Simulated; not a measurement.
# One crystal, many levels of theory: MoSSe/MoSSe (bilayer of trigonal-prismatic sheets)

Wanted: a ladder of band gaps for MoSSe/MoSSe (bilayer of trigonal-prismatic sheets), from density functionals to G0W0.

Main program and level: unnamed code; density functionals, hybrids and G0W0, plane waves, PAW.

Most raw output is cut from this account.

### 1. The structure

The cell holds 6 atoms: 2 Mo, 2 S and 2 Se. Cell: a = 3.214 Å, b = 3.214 Å, c = 42.100 Å, α = 90.0°, β = 90.0°, γ = 120.0°. Regions: layer 1 (MoSSe), 3 atoms (1 Mo, 1 S and 1 Se); layer 2 (MoSSe), 3 atoms (1 Mo, 1 S and 1 Se). Vacuum lies along c.

As a file:

```cif
data_structure
_symmetry_space_group_name_H-M 'P 1'
_symmetry_Int_Tables_number 1
_cell_length_a 3.2142
_cell_length_b 3.2142
_cell_length_c 42.1000
_cell_angle_alpha 90.000
_cell_angle_beta 90.000
_cell_angle_gamma 120.000
_cell_volume 376.66
loop_
_atom_site_label
_atom_site_type_symbol
_atom_site_fract_x
_atom_site_fract_y
_atom_site_fract_z
_atom_site_occupancy
Mo1 Mo 0.33333 0.66667 0.42831 1
S2 S 0.66667 0.33333 0.46473 1
Se3 Se 0.66667 0.33333 0.38771 1
Mo4 Mo 0.66667 0.33333 0.57585 1
S5 S 0.33333 0.66667 0.61229 1
Se6 Se 0.33333 0.66667 0.53526 1
```

The structure was relaxed with PBE-D3(BJ). The runs that relaxed it are not among those shown. The Coulomb interaction is cut off across the vacuum.

The logs state that the PAW files were generated under PBE.

### 2. PBE on the 9×9×1 mesh

Levels along a band path and on the mesh show where this functional puts the band edges.

This step: DFT, PBE, plane waves, PAW; PAW set soft_1.

input.yaml reads:

```yaml
crystal:
  lattice:
    - [3.2141759517, 0.0, 0.0]
    - [-1.6070879759, 2.7835580264, 0.0]
    - [0.0, 0.0, 42.1]
  atoms:
    - { symbol: Mo, position: [0.3333333333, 0.6666666667, 0.4283084347] }
    - { symbol: S, position: [0.6666666667, 0.3333333333, 0.4647256237] }
    - { symbol: Se, position: [0.6666666667, 0.3333333333, 0.3877092541] }
    - { symbol: Mo, position: [0.6666666667, 0.3333333333, 0.5758482621] }
    - { symbol: S, position: [0.3333333333, 0.6666666667, 0.6122907459] }
    - { symbol: Se, position: [0.3333333333, 0.6666666667, 0.5352628189] }
  periodic: [true, true, false]
kpoints:
  mp_grid: { grid: [9, 9, 1] }
  band_path:
    path:
      - [0, 0, 0]
      - [0.5, 0, 0]
      - [0.3333333333333, 0.3333333333333, 0]
      - [0, 0, 0]
    npoints: 10
hamiltonian:
  xc: pbe
  pseudopotentials: { kind: paw, paw: { folder: soft_1 } }
scf:
  occupations: { method: fermi_dirac, width: 0.02 }
  n_extra_bands: 6
output:
  eigenvalues: true
  write_density: true
  write_potential: true
  elf: true
  volumetric_format: npy
```

The run is started by

```
$ dft run input.yaml --threads 4 --pin off --max-ram 17510MiB --backend cpu --events-out ev --progress --plain --runs-dir out
```

Elapsed: 11 s, on 4 threads of Intel Xeon Platinum 8375C at 2.90GHz (Ice Lake), shared host; peak memory 0.89 GiB; 43 s of CPU time.

Numbers from this step:

```yaml
filled_bands: 36
gap: 0.8709 eV
valence_top_at: Γ
conduction_bottom_at: k = (0.167, 0.167, 0.000)
least_direct_gap: 1.050 eV
cell_height: 42.1 Å
thickness_between_outer_atoms: 9.455 Å
ionisation_potential_top_face: 5.840 eV
electron_affinity_top_face: 4.969 eV
```

Over mesh and path the gap is 0.871 eV, from k = Γ to k = (0.167, 0.167, 0.000). The least direct gap found is 1.050 eV, at k = (0.333, 0.333, 0.000). On the 9×9×1 mesh alone the same run gives 0.878 eV, so that mesh misses an edge of PBE: 0.878 − 0.871 = +0.007 eV. The program's warnings for this run: xc potential rough in thin density.

### 3. PBE+SOC on the 9×9×1 mesh

This run has two-component orbitals with spin-orbit coupling.

This step: DFT, PBE with spin-orbit coupling, plane waves, PAW; PAW set soft_1.

input.yaml, the sections that differ from step 2:

```yaml
kpoints:
  mp_grid: { grid: [9, 9, 1] }
  band_path:
    path:
      - [0.0, 0.0, 0.0]
      - [0.5, 0.0, 0.0]
      - [0.3333333333, 0.3333333333, 0.0]
      - [0.1666666667, 0.1666666667, 0.0]
    npoints: 1
hamiltonian:
  xc: pbe
  pseudopotentials: { kind: paw_fr, paw: { folder: soft_1 } }
scf:
  occupations: { method: fermi_dirac, width: 0.02 }
  n_extra_bands: 12
magnetization:
  noncollinear: true
  spin_orbit: true
# crystal, output: as in step 2
```

It took 51 s on 4 threads; peak memory 2.6 GiB.

This step gave:

```
gap                             : 0.8547 eV
valence top at                  : Γ
conduction bottom at            : k = (0.167, 0.167, 0.000)
least direct gap                : 0.9571 eV
cell height                     : 42.1 Å
thickness between outer atoms   : 9.455 Å
ionisation potential (top face) : 5.832 eV
electron affinity (top face)    : 4.977 eV
```

Over mesh and listed points the gap is 0.855 eV, from k = Γ to k = (0.167, 0.167, 0.000). The least direct gap found is 0.957 eV, at k = (0.333, 0.333, 0.000). On the 9×9×1 mesh alone the same run gives 0.861 eV, so that mesh misses an edge of PBE+SOC: 0.861 − 0.855 = +0.006 eV. PBE+SOC against PBE: 0.855 − 0.871 = −0.016 eV, with the same mesh, set of files (read in its fully relativistic form for the spin-orbit run) and cutoff, and both edges at the same k points. The spin-orbit run sees mesh and listed points alone, so its gap is an upper bound: the coupling can move an edge off these points, the more so as this crystal has no centre of inversion, and the change over the zone, its sign included where it is small, is not known. The program's warnings for this run: xc potential rough in thin density.

### 4. HSE06 on the 6×6×1 mesh

HSE06 mixes in a quarter of exact exchange at short range.

This step: DFT, HSE06, plane waves, PAW; PAW set soft_1.

Changes to input.yaml since step 3:

```diff
@@ -14,3 +14,3 @@
 kpoints:
-  mp_grid: { grid: [9, 9, 1] }
+  mp_grid: { grid: [6, 6, 1] }
   band_path:
@@ -23,15 +23,8 @@
 hamiltonian:
-  xc: pbe
-  pseudopotentials: { kind: paw_fr, paw: { folder: soft_1 } }
+  xc: hse06
+  pseudopotentials: { kind: paw, paw: { folder: soft_1 } }
 scf:
-  occupations: { method: fermi_dirac, width: 0.02 }
-  n_extra_bands: 12
-magnetization:
-  noncollinear: true
-  spin_orbit: true
+  occupations: { method: fixed }
+  n_extra_bands: 6
 output:
   eigenvalues: true
-  write_density: true
-  write_potential: true
-  elf: true
-  volumetric_format: npy
```

It took 2.8 min on 4 threads; peak memory 5.9 GiB; 10 min of CPU time.

This step gave:

| Property | Result |
| --- | --- |
| gap | 1.317 eV |
| valence top at | Γ |
| conduction bottom at | K |
| least direct gap | 1.448 eV |
| ionisation potential (top face) | 6.311 eV |
| electron affinity (top face) | 4.993 eV |
| exact-exchange fraction | 0.25 |

Over mesh and listed points the gap is 1.317 eV, from k = Γ to k = (0.333, 0.333, 0.000). The least direct gap found is 1.448 eV, at k = (0.333, 0.333, 0.000). HSE06 against PBE: 1.317 − 0.871 = +0.446 eV. The runs also differ in mesh (9×9×1 and 6×6×1), and the conduction bottom lies at another k point, so how much of this comes from the functional alone is not known. The program's warnings for this run: metallic iterate.

### 5. G0W0@PBE, 6×6×1 mesh, 555 empty bands, screening to 75 eV, PAW set soft_1 files

G0W0 replaces the xc potential by a self-energy built once from the orbitals of the start. Levels are corrected in the window of bands that the input names, at points of the mesh.

This step: G0W0 on PBE, plane waves, PAW; PAW set soft_1.

Changes to input.yaml since step 4:

```diff
@@ -15,11 +15,4 @@
   mp_grid: { grid: [6, 6, 1] }
-  band_path:
-    path:
-      - [0.0, 0.0, 0.0]
-      - [0.5, 0.0, 0.0]
-      - [0.3333333333, 0.3333333333, 0.0]
-      - [0.1666666667, 0.1666666667, 0.0]
-    npoints: 1
 hamiltonian:
-  xc: hse06
+  xc: pbe
   pseudopotentials: { kind: paw, paw: { folder: soft_1 } }
@@ -27,4 +20,8 @@
   occupations: { method: fixed }
-  n_extra_bands: 6
-output:
-  eigenvalues: true
+  convergence: { dr2_threshold: 1.0e-10 }
+gw:
+  n_empty_bands: 555
+  ecut_chi: 75.0
+  qp_bands: [v2, c2]
+  qp_kpoints: band_edges
+  screening: { model: contour_deformation }
```

Run time: 9 min. Hardware: 4 threads; peak memory 7 GiB.

Numbers from this step:

```yaml
bands_summed: 591
plane_waves_in_the_screening_matrix: 539
g0w0_gap_over_the_corrected_points: 1.341 eV
k_of_the_valence_top: 0, 0, 0
k_of_the_conduction_bottom: 0.1667, 0.1667, 0
starting_gap_on_the_mesh: 0.8740 eV
z_at_the_valence_top: 0.7256
z_at_the_conduction_bottom: 0.7327
least_direct_g0w0_gap_over_the_corrected_points: 1.619 eV
```

Over all 7 irreducible mesh points the G0W0 gap is 1.341 eV, from k = Γ to k = (0.167, 0.167, 0.000). The PBE gap of this run on the mesh is 0.874 eV. The two states that bound the G0W0 gap lie that far apart at the start, so the correction of the gap is 1.341 − 0.874 = +0.467 eV. The program's warnings for this run: eigensolver not converged; metallic iterate.

### 6. The ladder

Each gap is the least one over the points named; times are wall times on shared hosts, not benchmarks. A G0W0 time includes the run's own self-consistent start. Runs with listed points see these and the mesh alone, so an edge that moves elsewhere is missed. Rows marked * are further runs, not shown as steps, whose inputs differ from the G0W0 step on the same start in the columns given; solver thresholds can differ too.

| level | mesh | files, cutoff | bands summed, screening | points | gap (eV) | valence top | conduction bottom | least direct gap (eV) | time |
| --- | --- | --- | --- | --- | --- | --- | --- | --- | --- |
| PBE | 9×9×1 | soft_1 PAW, 420 eV | - | mesh and path | 0.871 | Γ | (0.167, 0.167, 0.000) | 1.050 | 11 s |
| PBE+SOC | 9×9×1 | soft_1 PAW, 420 eV | - | mesh and listed points | 0.855 | Γ | (0.167, 0.167, 0.000) | 0.957 | 51 s |
| HSE06 | 6×6×1 | soft_1 PAW, 420 eV | - | mesh and listed points | 1.317 | Γ | (0.333, 0.333, 0.000) | 1.448 | 2.8 min |
| G0W0@PBE* | 6×6×1 | soft_1 PAW, 420 eV | 260, 41 eV | all 7 irreducible mesh points | 1.295 | Γ | (0.167, 0.167, 0.000) | 1.642 | 95 s |
| G0W0@PBE | 6×6×1 | soft_1 PAW, 420 eV | 591, 75 eV | all 7 irreducible mesh points | 1.341 | Γ | (0.167, 0.167, 0.000) | 1.619 | 9 min |

### 7. Outcome

| Quantity | Value |
| --- | --- |
| PBE, over mesh and path | 0.871 eV |
| PBE+SOC, over mesh and listed points | 0.855 eV |
| HSE06, over mesh and listed points | 1.317 eV |
| G0W0@PBE (591 bands, 6×6×1), over all 7 irreducible mesh points | 1.341 eV |
| known limits | finite bands, screening cutoff and k mesh; no spin-orbit coupling in G0W0 |

In words: The rows run from 0.855 eV (PBE+SOC) to 1.341 eV (G0W0@PBE (591 bands, 6×6×1)). They differ in mesh, bands and screening cutoff of G0W0 and the points over which the gap was sought as well as in level, so only pairs that share these are like for like. PBE+SOC against PBE: 0.855 − 0.871 = −0.016 eV, with the same mesh, set of files (read in its fully relativistic form for the spin-orbit run) and cutoff, and both edges at the same k points. The spin-orbit run sees mesh and listed points alone, so its gap is an upper bound: the coupling can move an edge off these points, the more so as this crystal has no centre of inversion, and the change over the zone, its sign included where it is small, is not known. G0W0@PBE (591 bands, 6×6×1) moves the gap of its own start on the mesh by 1.341 − 0.874 = +0.467 eV, between the same two levels. Both edges that PBE shows over mesh and path lie at k points where levels were corrected. Levels at other points were not corrected, so a lower G0W0 gap elsewhere in the zone is not ruled out. What spin-orbit coupling does to the G0W0 levels was not computed, so no sum with the G0W0 gap is formed. For G0W0@PBE: from 260 bands and 41 eV to 591 bands and 75 eV the gap moves by 1.341 − 1.295 = +0.046 eV; bands and screening cutoff rise together, so their parts are not told apart. Two runs can't test a law of convergence, so the limit is not known. For G0W0@PBE (591 bands, 6×6×1): the program's warnings for this run: eigensolver not converged; metallic iterate. For the further run with 260 bands on the 6×6×1 mesh, the program warns: metallic iterate. The G0W0 runs are scalar-relativistic. No pair of G0W0 runs that differ in the mesh alone is shown (6×6×1 is a supercell whose nearest images lie 19 Å apart), so the error from the mesh is not known here. G0W0 is shown with one set of atomic data (soft_1 PAW), so the error from the files is not known here.

[Paths, hosts, dates, memory and timing lines, banners, echoed tables and standing remarks are left out of the program output.]

[Logs are printed without paths, hosts, clocks, repeated set-up lines and the standing remarks that a program may print on its own settings, such as how far it seeks lower states.]

[Runs of the session that timed out or met a known fault of the program may be left out.]

[Cells called generated may have been cut or substituted from an entry of the Crystallography Open Database or the Materials Project.]

[Hosts, paths, dates, database ids (printed as entryN), source tags and the programs' standing remarks are cut or masked in the printed files.]
